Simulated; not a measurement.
## Ti2CCl2 MXene monolayer in a perpendicular field

What dipole does a perpendicular field induce in the Ti2CCl2 MXene monolayer? A positive field points along +c.

Calculated with an electronic-structure code; plane-wave DFT, PBE-D3(BJ), built-in PAW (set soft_1); PAW set soft_1.

## (1) Set-up

The cell holds 5 atoms: 2 Cl, 2 Ti and 1 C. Its edges and angles: a = 3.100 Å, b = 3.100 Å, c = 42.622 Å, α = 90.0°, β = 90.0°, γ = 120.0°. Vacuum lies along c.

Coordinates:

```cif
data_structure
_symmetry_space_group_name_H-M 'P 1'
_symmetry_Int_Tables_number 1
_cell_length_a 3.1002
_cell_length_b 3.1002
_cell_length_c 42.6216
_cell_angle_alpha 90.000
_cell_angle_beta 90.000
_cell_angle_gamma 120.000
_cell_volume 354.77
loop_
_atom_site_label
_atom_site_type_symbol
_atom_site_fract_x
_atom_site_fract_y
_atom_site_fract_z
_atom_site_occupancy
Cl1 Cl 0.33333 0.66667 0.43171 1
Ti2 Ti 0.66667 0.33333 0.47130 1
C3 C 0.00000 0.00000 0.50000 1
Ti4 Ti 0.33333 0.66667 0.52870 1
Cl5 Cl 0.66667 0.33333 0.56829 1
```

## (2) Relaxing the slab

The starting cell is a guess, so the in-plane lattice and the atoms are relaxed first, with the slab cut off from its images along the normal.

Input file input.yaml:

```yaml
crystal:
  lattice:
    - [3.10024, 0.0, 0.0]
    - [-1.55012, 2.6848865978, 0.0]
    - [0.0, 0.0, 42.6216120045]
  atoms:
    - { symbol: Cl, position: [0.3333333333, 0.6666666667, 0.4317058679] }
    - { symbol: Ti, position: [0.6666666667, 0.3333333333, 0.4712992529], spin: 1.0 }
    - { symbol: C, position: [0.0, 0.0, 0.5] }
    - { symbol: Ti, position: [0.3333333333, 0.6666666667, 0.5287007471], spin: 1.0 }
    - { symbol: Cl, position: [0.6666666667, 0.3333333333, 0.5682941321] }
  periodic: [true, true, false]
magnetization:
  spin_polarized: true
kpoints:
  mp_grid: { grid: [12, 12, 1] }
hamiltonian:
  xc: pbe
  dispersion: d3bj
  pseudopotentials: { kind: paw, paw: { folder: soft_1 } }
scf:
  occupations: { method: fermi_dirac, width: 0.05 }
  convergence: { dr2_threshold: 1.0e-09 }
relax:
  f_tol: 0.004
  max_steps: 90
  cell: {}
output:
  write_potential: true
  write_density: true
  volumetric_format: npy
```

Launch:

```
$ dft run input.yaml --threads 2 --pin off --max-ram 3072MiB --backend cpu --events-out ev --progress --plain --runs-dir out
```

Numbers of over 12 decimals in the logs are rounded to 6 here.

Output:

```text
Warning: relax.cell: scf.convergence.dr2_threshold = 1e-9 eV is looser than the 1.9974160921e-10 eV advised for a relaxation that steers and ends on the stress (1e-10 eV for each atom of the cell: 5, times the square of relax.cell.stress_2d_tol = 0.05 N/m over 15.8 Å (the atoms' height at the walk's start and 5 Å past either face), 3.160e-2 GPa, over a crystal's default 0.05). What an SCF threshold leaves in a stress goes as its square root, and in the free energy as the threshold itself, and one threshold admits the most on a small cell: [figures from the program's tests cut] Set scf.convergence.dr2_threshold to 1.9974160921e-10 eV or tighter. [rest of the remark cut]
Engine: dft, aarch64-unknown-linux-gnu
Pseudopotentials: kind: paw
Pseudopotential: Cl, paw, valence charge 7, recommended cutoff 420 eV (normal), soft_1/Cl.paw
Pseudopotential: Ti, paw, valence charge 12, recommended cutoff 420 eV (normal), soft_1/Ti.paw
Pseudopotential: C, paw, valence charge 4, recommended cutoff 420 eV (normal), soft_1/C.paw
Functional definition: PBE
  parameter kappa = 0.804
  parameter beta = 0.066725
  exchange = pbe_x(kappa = kappa, mu = beta*pi^2/3)
  correlation = pbe_c(beta = beta)
Crystal: 5 atoms, lattice volume = 354.773 Å³
Basis set: ecut = 420 eV, 6887 PW (Γ), exchange–correlation on 48×48×576 points (8 copies of the dense FFT grid, shifted against one another)
Bands: 27, of which v1, the nominal top of the filled ones, is band 21 counted from 1 (20 counted from 0)
Symmetry: 12 space group operations
Space group: P-3m1 (ITA 164), of the structure as read, at distance tolerance 7.1e-5 Å
Magnetic group: BNS 164.85 (UNI 1315), of the structure as read, at distance tolerance 7.1e-5 Å
k-points: 19 of 144
Non-local potential: Cl, projectors of the file, l = 0: 2, l = 1: 2, l = 2: 1
Non-local potential: Ti, projectors of the file, l = 0: 3, l = 1: 2, l = 2: 3, l = 3: 1
Non-local potential: C, projectors of the file, l = 0: 2, l = 1: 2, l = 2: 1
PAW form: soft (Blöchl's): semilocal exchange-correlation on the pseudo side does not see the compensation charge
PAW one-centre angular grid: Cl, 110 points (default); XC on 64 Gauss nodes
PAW one-centre angular grid: Ti, 590 points (default); XC on 64 Gauss nodes
PAW one-centre angular grid: C, 110 points (default); XC on 64 Gauss nodes
Initial density: superposition of atomic densities (neutral atoms: chi_scale 0, normalization atom)
Starting moments: Σ|m| = 2 μB on 2 of 5 sites
Initial wavefunctions: pseudopotential atomic-orbital guess
Functional: x = pbe(κ = 0.804, μ = 0.219515), c = pbe(β = 0.066725)
SCF iter   1: F=—  HF=-7422.575978 eV  |F-HF|=—  |Δ(HF+E_count)|=         —  Δρ=3.20e-2 (↑3.20e-2 ↓2.37e-2)  dr2=2.34e1  dr2_m=4.25e-1  M=0.631 μB ∫|m|=0.912 μB  β_m=0.30  ethr=3.10e-3  ⟨swp⟩=14.7  Hψ=7739  notcnv=0
Mixer restart at iter 1: flushing history
preconditioner: auto → LDOS  [metal: Δε(μ)=0.087 eV  Ē_g=9.150 eV  σ=0.050 eV  W_gap=0.41  n_scr=24 (ndim 8)  ℏωp=10.1 eV  f_vac=0.775  D(μ)=1.59/eV (n_scr^D=12)]
spin=Collinear: LDOS preconditioning applied to the charge; magnetization (m = ρ↑ − ρ↓) channel mixes plain (no charge-response kernel on spin).
SCF iter   2: F=—  HF=-7418.079193 eV  |F-HF|=—  |Δ(HF+E_count)|=    4.50e0  Δρ=1.61e-2 (↑1.61e-2 ↓1.02e-2)  dr2=4.24e0  dr2_m=2.20e-1  M=0.607 μB ∫|m|=0.824 μB  β_m=0.41  ethr=3.10e-3  ⟨swp⟩=4.7  Hψ=2865  notcnv=0  defer=24
SCF iter   3: F=—  HF=-7417.199004 eV  |F-HF|=—  |Δ(HF+E_count)|=   8.80e-1  Δρ=6.12e-3 (↑6.12e-3 ↓5.67e-3)  dr2=1.11e-1  dr2_m=6.80e-2  M=0.477 μB ∫|m|=0.637 μB  β_m=0.64  ethr=3.10e-3  ⟨swp⟩=3.8  Hψ=2487  notcnv=0  defer=19
SCF iter   4: F=—  HF=-7417.415621 eV  |F-HF|=—  |Δ(HF+E_count)|=         —  Δρ=5.11e-3 (↑5.11e-3 ↓1.94e-3)  dr2=8.95e-2  dr2_m=3.34e-2  M=0.119 μB ∫|m|=0.206 μB  β_m=0.64  ethr=2.64e-4  ⟨swp⟩=5.0  Hψ=3071  notcnv=0  defer=19
SCF iter   5: F=—  HF=-7417.402089 eV  |F-HF|=—  |Δ(HF+E_count)|=   1.35e-2  Δρ=1.32e-3 (↑9.64e-4 ↓1.32e-3)  dr2=3.71e-3  dr2_m=3.85e-3  M=0.063 μB ∫|m|=0.112 μB  β_m=0.75  ethr=2.13e-4  ⟨swp⟩=3.8  Hψ=2468  notcnv=0  defer=17
SCF iter   6: F=—  HF=-7417.404207 eV  |F-HF|=—  |Δ(HF+E_count)|=   2.12e-3  Δρ=5.83e-4 (↑5.83e-4 ↓4.64e-4)  dr2=7.68e-4  dr2_m=7.94e-4  M=0.029 μB ∫|m|=0.052 μB  β_m=0.85  ethr=8.83e-6  ⟨swp⟩=3.9  Hψ=2493  notcnv=0  defer=15
SCF iter   7: F=—  HF=-7417.404658 eV  |F-HF|=—  |Δ(HF+E_count)|=   4.51e-4  Δρ=2.29e-4 (↑2.09e-4 ↓2.29e-4)  dr2=6.91e-4  dr2_m=6.77e-5  M=0.009 μB ∫|m|=0.017 μB  β_m=0.72  ethr=1.83e-6  ⟨swp⟩=3.7  Hψ=2550  notcnv=0  defer=15
SCF iter   8: F=—  HF=-7417.404520 eV  |F-HF|=—  |Δ(HF+E_count)|=   1.38e-4  Δρ=5.03e-5 (↑5.03e-5 ↓4.71e-5)  dr2=6.28e-6  dr2_m=4.47e-6  M=0.002 μB ∫|m|=0.005 μB  β_m=0.85  ethr=1.65e-6  ⟨swp⟩=3.3  Hψ=2092  notcnv=0  defer=14
SCF iter   9: F=—  HF=-7417.404554 eV  |F-HF|=—  |Δ(HF+E_count)|=   3.37e-5  Δρ=1.50e-5 (↑1.50e-5 ↓1.33e-5)  dr2=8.03e-7  dr2_m=4.62e-7  M=0.001 μB ∫|m|=0.001 μB  β_m=0.84  ethr=1.50e-8  ⟨swp⟩=3.5  Hψ=2435  notcnv=0  defer=14
SCF iter  10: F=—  HF=-7417.404554 eV  |F-HF|=—  |Δ(HF+E_count)|=   3.98e-7  Δρ=4.41e-6 (↑4.41e-6 ↓2.77e-6)  dr2=1.14e-7  dr2_m=2.32e-8  M=0.000 μB ∫|m|=0.000 μB  β_m=0.80  ethr=1.91e-9  ⟨swp⟩=3.2  Hψ=2291  notcnv=0  defer=14
SCF iter  11: F=—  HF=-7417.404554 eV  |F-HF|=—  |Δ(HF+E_count)|=   1.12e-7  Δρ=9.74e-7 (↑7.89e-7 ↓9.74e-7)  dr2=4.47e-9  dr2_m=1.35e-9  M=0.000 μB ∫|m|=0.000 μB  β_m=0.79  ethr=2.70e-10  ⟨swp⟩=3.1  Hψ=2227  notcnv=0  defer=14
SCF iter  12: F=—  HF=-7417.404554 eV  |F-HF|=—  |Δ(HF+E_count)|=   1.48e-8  Δρ=2.61e-7 (↑2.58e-7 ↓2.61e-7)  dr2=2.76e-10  dr2_m=1.32e-10  M=0.000 μB ∫|m|=0.000 μB  β_m=0.84  ethr=1.06e-11  ⟨swp⟩=3.7  Hψ=2450  notcnv=0  defer=14
SCF iter  13: F=-7417.404554 eV  HF=-7417.404554 eV  |F-HF|=1.05e-9  |Δ(HF+E_count)|=   5.07e-9  Δρ=7.66e-8 (↑7.66e-8 ↓7.36e-8)  dr2=1.93e-11  dr2_m=1.49e-11  M=0.000 μB ∫|m|=0.000 μB  ethr=1.00e-12  ⟨swp⟩=8.3  Hψ=7805  notcnv=0
WARN: the starting moments were not kept: the SCF closed with an absolute magnetisation of 6.3e-6 μB, where they sum to 2 μB in size (2 sites). That is at most 0.1 of that sum. Measured as dr2_m measures the in/out step, that magnetisation stands 4.3e-12 eV from none, at or under the dr2_threshold of 1.0e-9 eV: it is no larger than a step whose dr2_m would equal this threshold. The system may hold no moment; this SCF [...]
SCF 1 converged in 13 iterations: F = -7417.404554 eV  dr2 = 1.93e-11
[...]
relax step   4: F+E_penalty+E_count = -7417.75329974 eV  Δ(F+E_penalty+E_count) = -1.923e-3 eV  max|allowed force component| = 1.158e-2 eV/Å  Δτ_max = 0.0126 Å  P = +0.098 N/m  Ω = 377.598 Å³  energy of the carried Pulay correction = -2.373e-3 eV  fix = [c, alpha, beta]  reactions: c +0.000 N/m  (9 SCF iters, accepted)
[...]
relax step   5: F+E_penalty+E_count = -7417.75329983 eV  Δ(F+E_penalty+E_count) = -9.827e-8 eV  max|allowed force component| = 7.920e-4 eV/Å  Δτ_max = 0.0010 Å  P = +0.012 N/m  Ω = 377.907 Å³  energy of the carried Pulay correction = -2.404e-3 eV  fix = [c, alpha, beta]  reactions: c +0.000 N/m  (7 SCF iters, accepted)
Initial wavefunctions: pseudopotential atomic-orbital guess (no wavefunctions were taken with the density)
iter 1 solved again at ethr=1.94e-7 eV; its pass at ethr=3.10e-3 eV (dr2=8.15e-5 eV) is discarded
SCF iter   1: F=—  HF=-7417.755752 eV  |F-HF|=—  |Δ(HF+E_count)|=         —  Δρ=3.87e-5 (↑3.87e-5 ↓3.87e-5)  dr2=7.81e-6  dr2_m=5.67e-11  M=-0.000 μB ∫|m|=0.000 μB  β_m=0.65  ethr=1.94e-7  ⟨swp⟩=6.8  Hψ=13010  notcnv=0
preconditioner: auto → LDOS  [metal: Δε(μ)=0.013 eV  Ē_g=8.308 eV  σ=0.050 eV  W_gap=0.07  n_scr=22 (ndim 8)  ℏωp=9.7 eV  f_vac=0.787  D(μ)=2.53/eV (n_scr^D=14)]
spin=Collinear: LDOS preconditioning applied to the charge; magnetization (m = ρ↑ − ρ↓) channel mixes plain (no charge-response kernel on spin).
SCF iter   2: F=—  HF=-7417.756103 eV  |F-HF|=—  |Δ(HF+E_count)|=   3.51e-4  Δρ=2.44e-5 (↑2.44e-5 ↓2.43e-5)  dr2=7.67e-6  dr2_m=3.05e-11  M=-0.000 μB ∫|m|=0.000 μB  β_m=0.36  ethr=1.86e-8  ⟨swp⟩=2.9  Hψ=2055  notcnv=0
SCF iter   3: F=—  HF=-7417.756088 eV  |F-HF|=—  |Δ(HF+E_count)|=   1.53e-5  Δρ=1.83e-5 (↑1.83e-5 ↓1.81e-5)  dr2=2.63e-6  dr2_m=5.28e-11  M=-0.000 μB ∫|m|=0.000 μB  β_m=0.68  ethr=1.83e-8  ⟨swp⟩=2.5  Hψ=1456  notcnv=0
SCF iter   4: F=—  HF=-7417.756195 eV  |F-HF|=—  |Δ(HF+E_count)|=   1.07e-4  Δρ=4.38e-6 (↑4.38e-6 ↓4.26e-6)  dr2=1.76e-7  dr2_m=1.72e-11  M=-0.000 μB ∫|m|=0.000 μB  β_m=0.60  ethr=6.26e-9  ⟨swp⟩=3.1  Hψ=1988  notcnv=0
SCF iter   5: F=—  HF=-7417.756195 eV  |F-HF|=—  |Δ(HF+E_count)|=   3.90e-7  Δρ=1.66e-6 (↑1.66e-6 ↓1.62e-6)  dr2=2.66e-8  dr2_m=2.62e-12  M=-0.000 μB ∫|m|=0.000 μB  β_m=0.66  ethr=4.19e-10  ⟨swp⟩=4.0  Hψ=2306  notcnv=0
SCF iter   6: F=—  HF=-7417.756205 eV  |F-HF|=—  |Δ(HF+E_count)|=   1.04e-5  Δρ=1.89e-7 (↑1.86e-7 ↓1.89e-7)  dr2=2.71e-10  dr2_m=2.07e-13  M=-0.000 μB ∫|m|=0.000 μB  β_m=0.62  ethr=6.33e-11  ⟨swp⟩=3.0  Hψ=2150  notcnv=0
SCF iter   7: F=-7417.756205 eV  HF=-7417.756205 eV  |F-HF|=1.60e-8  |Δ(HF+E_count)|=   4.35e-8  Δρ=9.60e-8 (↑9.60e-8 ↓8.97e-8)  dr2=4.77e-11  dr2_m=7.49e-14  M=-0.000 μB ∫|m|=0.000 μB  ethr=1.00e-12  ⟨swp⟩=10.6  Hψ=8349  notcnv=0
the starting moments were not kept: the SCF closed with an absolute magnetisation of 9.2e-7 μB, where they sum to 2 μB in size (2 sites). That is at most 0.1 of that sum. Measured as dr2_m measures the in/out step, that magnetisation stands 1.6e-13 eV from none, at or under the dr2_threshold of 1.0e-9 eV: it is no larger than a step whose dr2_m would equal this threshold.
SCF 6 converged in 7 iterations: F = -7417.756205 eV  dr2 = 4.77e-11
relax step   6: F+E_penalty+E_count = -7417.75620544 eV  Δ(F+E_penalty+E_count) = -2.906e-3 eV  max|allowed force component| = 7.768e-4 eV/Å  Δτ_max = 0.0000 Å  P = +0.042 N/m  Ω = 377.907 Å³  fix = [c, alpha, beta]  reactions: c +0.000 N/m  stress off target by 4.16e-2 N/m on what of the cell is left free  SCF on the basis re-selected at this cell (its energy is not comparable with the rows above)  (7 SCF iters)
basis re-selected at this cell: Δ(F+E_penalty+E_count) = -2.906e-3 eV, ΔP = +0.030 N/m vs the last step (what re-selecting the basis moved, of the pressure what is left beyond the Pulay correction that the steps carried, after the strain that the cell walked since its last selection, with what the two solves' SCF thresholds leave and, on support functions, any second-order correction that the steps lacked; it is no m [...]
WARN: The input density's exchange-correlation potential varies sharply where the density is thin. Do not read a vacuum level from v_tot or v_xc, or from such a field of the output density. On a cell that repeats whose density bears no net charge and no dipole along the vacuum's axis use v_es (v_loc + v_h of the components); under efield.dipole_correction with no amplitude use v_es + v_field, which holds any external [...]
SCF converged after 7 iterations
Magnetization: -0.0000 μB (21.0000 up, 21.0000 down)
Absolute magnetization: 0.0000 μB (∫|ρ↑−ρ↓|, with the PAW one-centre terms)
Spin contamination: 0.0000 ħ² per cell (⟨S²⟩ above its minimum at these occupations)
Per-site moments (μB) at R_I (Å): [(4.732208992567758e-9, 1.029159), (-2.5915467607007007e-7, 0.884028), (7.897529203677935e-8, 0.884028), (-2.591546760218868e-7, 0.884028), (4.7322090054327744e-9, 1.029159)]
Free energy (F): -7417.756205 eV
Harris-Foulkes:  -7417.756205 eV  (|F-HF|=1.60e-8)
Internal energy: -7417.737318 eV  (E = F + TS)
E sigma→0 (E₀):  -7417.746761 eV
Entropy (-TS):   -0.018888 eV (-3.778 meV/atom)
Fermi energy:    -4.555693 eV
--- Per-component energies (eV) ---
  E_band       = -994.923094
  E_kinetic    = 956.463803
  E_local      = -155663.622117  (includes V_loc(G=0)·N_el)
  E_nonlocal   = 206.076211
  E_hartree    = 77225.506103
  E_xc         = -497.671064
  E_vxc        = -586.629227  (∫ρ·V_xc dr)
  E_paw        = -3500.998894  (= ΣΔE_a)
  E_vpaw       = -358.224580  (= ΣTr[D̂ρ^β])
  E_aug_tail   = 0.000072  (compensation charges beyond the density's cutoff)
  E_ewald      = 73858.078301
  E_disp       = -1.569733  (pairwise vdW)
  E_smearing   = -0.018888  (= −TS)
  E_closure    = 0.000000  (closes the sum)
  Σ components = -7417.756205   (vs F -7417.756205, Δ=0.00e0)
--- Forces (eV/Å), atoms counted from 1 ---
  atom   1  Cl     0.00000000     0.00000000    -0.00029640
  atom   2  Ti     0.00000000    -0.00000000    -0.00077682
  atom   3  C      0.00000000     0.00000000     0.00000000
  atom   4  Ti    -0.00000000     0.00000000     0.00077682
  atom   5  Cl    -0.00000000    -0.00000000     0.00029640
  max |Σ_I F_I| component: 1.85e-17 eV/Å
--- 2D stress c σ (N/m, compression-positive) ---
        0.041636       0.000000      -0.000000
        0.000000       0.041636      -0.000000
       -0.000000      -0.000000       0.000000
  P = ½ c Tr σ = 0.0416 N/m
--- Band table (eV; the first three rows and the last of 38) ---
  k-point 0 ↑: bands = [... 17 lower, -7.7496, -6.5777, -6.5777, -4.7045, -4.7045, -4.1162, -2.9899, -2.9899, ... 2 higher]
  k-point 1 ↑: bands = [... 17 lower, -7.6357, -6.9871, -6.7241, -4.7713, -4.5598, -4.0569, -3.0879, -2.9661, ... 2 higher]
  k-point 2 ↑: bands = [... 17 lower, -7.7125, -7.5885, -7.0045, -5.0965, -4.2276, -3.8895, -3.1742, -2.9056, ... 2 higher]
  k-point 18 ↓: bands = [... 17 lower, -8.4852, -8.4852, -7.3758, -4.0752, -3.7354, -3.7354, -2.5180, -2.4806, ... 2 higher]
  the weakly bound empty levels are not read free of the cell's end (no_gap_told)
--- Relaxed structure (5 steps of the walk, 5 accepted, 1 SCFs on fresh bases) ---
  F+E_penalty+E_count = -7417.75620544 eV   max|allowed force component| = 7.768e-4 eV/Å   (the final SCF, on the basis selected at the relaxed cell)
  cell:  # Å, volume = 377.9068 Å³
    - [3.199721, 0.0, 0]
    - [-1.599860, 2.771040, 0]
    - [0, 0, 42.6216120045]
  atoms:
    - { symbol: Cl, position: [0.333333, 0.666667, 0.435168] }
    - { symbol: Ti, position: [0.666667, 0.333333, 0.474512] }
    - { symbol: C, position: [0, 0, 0.500000] }
    - { symbol: Ti, position: [0.333333, 0.666667, 0.525488] }
    - { symbol: Cl, position: [0.666667, 0.333333, 0.564832] }
```

It took 76 s on 2 threads of Arm Neoverse V2, shared host; peak memory 0.8 GiB; 2.5 min of CPU time.

Relaxation path:

| step | energy less that of the first step (eV) | largest force component (eV/Å) | volume (Å³) |
| --- | --- | --- | --- |
| 1 | 0.0000 | 1.9995 | 354.77 |
| 2 | -0.3154 | 0.7186 | 377.55 |
| 3 | -0.3468 | 0.1364 | 376.07 |
| 4 | -0.3487 | 0.0116 | 377.60 |
| 5 | -0.3487 | 0.0008 | 377.91 |
| 6* | -0.3517 | 0.0008 | 377.91 |

Relaxation steps marked * repeat the geometry before them on a plane-wave basis chosen anew for their cell, so energy and pressure can jump there.

Forces are held to the 12 operations that the run works with; a distortion that breaks them can't arise in this run.

| cell as run | before | after | change |
| --- | --- | --- | --- |
| a (Å) | 3.100 | 3.200 | +3.2 % |
| b (Å) | 3.100 | 3.200 | +3.2 % |

The atoms that moved most (Å, along periodic axes as changes of fractional coordinates times the final cell, across vacuum about the mean position):

| atom | dx | dy | dz | length |
| --- | --- | --- | --- | --- |
| Cl5 | 0.000 | 0.000 | -0.148 | 0.148 |
| Cl1 | 0.000 | 0.000 | 0.148 | 0.148 |
| Ti4 | 0.000 | 0.000 | -0.137 | 0.137 |
| Ti2 | 0.000 | 0.000 | 0.137 | 0.137 |

The relaxed structure:

```xyz
5
Lattice="3.1997 0.0000 0.0000 -1.5999 2.7710 0.0000 0.0000 0.0000 42.6216" Properties=species:S:1:pos:R:3
Cl    0.0000    1.8474   18.5476
Ti    1.5999    0.9237   20.2245
C     0.0000    0.0000   21.3108
Ti    0.0000    1.8474   22.3971
Cl    1.5999    0.9237   24.0740
```

Numbers from this step:

```
energy at zero smearing : -7417.7468 eV
```

The lattice constant a goes from 3.100 to 3.200 Å.

(Continued in part 2 of 2.)

[Logs are printed without paths, hosts, clocks, repeated set-up lines and the standing remarks that a program may print on its own settings, such as how far it seeks lower states.]

[Hosts, paths, dates, database ids (printed as entryN), source tags and the programs' standing remarks are cut or masked in the printed files.]

[Maps of the electrostatic potential energy from the program leave out the sawtooth potential of an applied field or a dipole correction, so their vacuum need not be flat; planar profiles and work functions include it.]
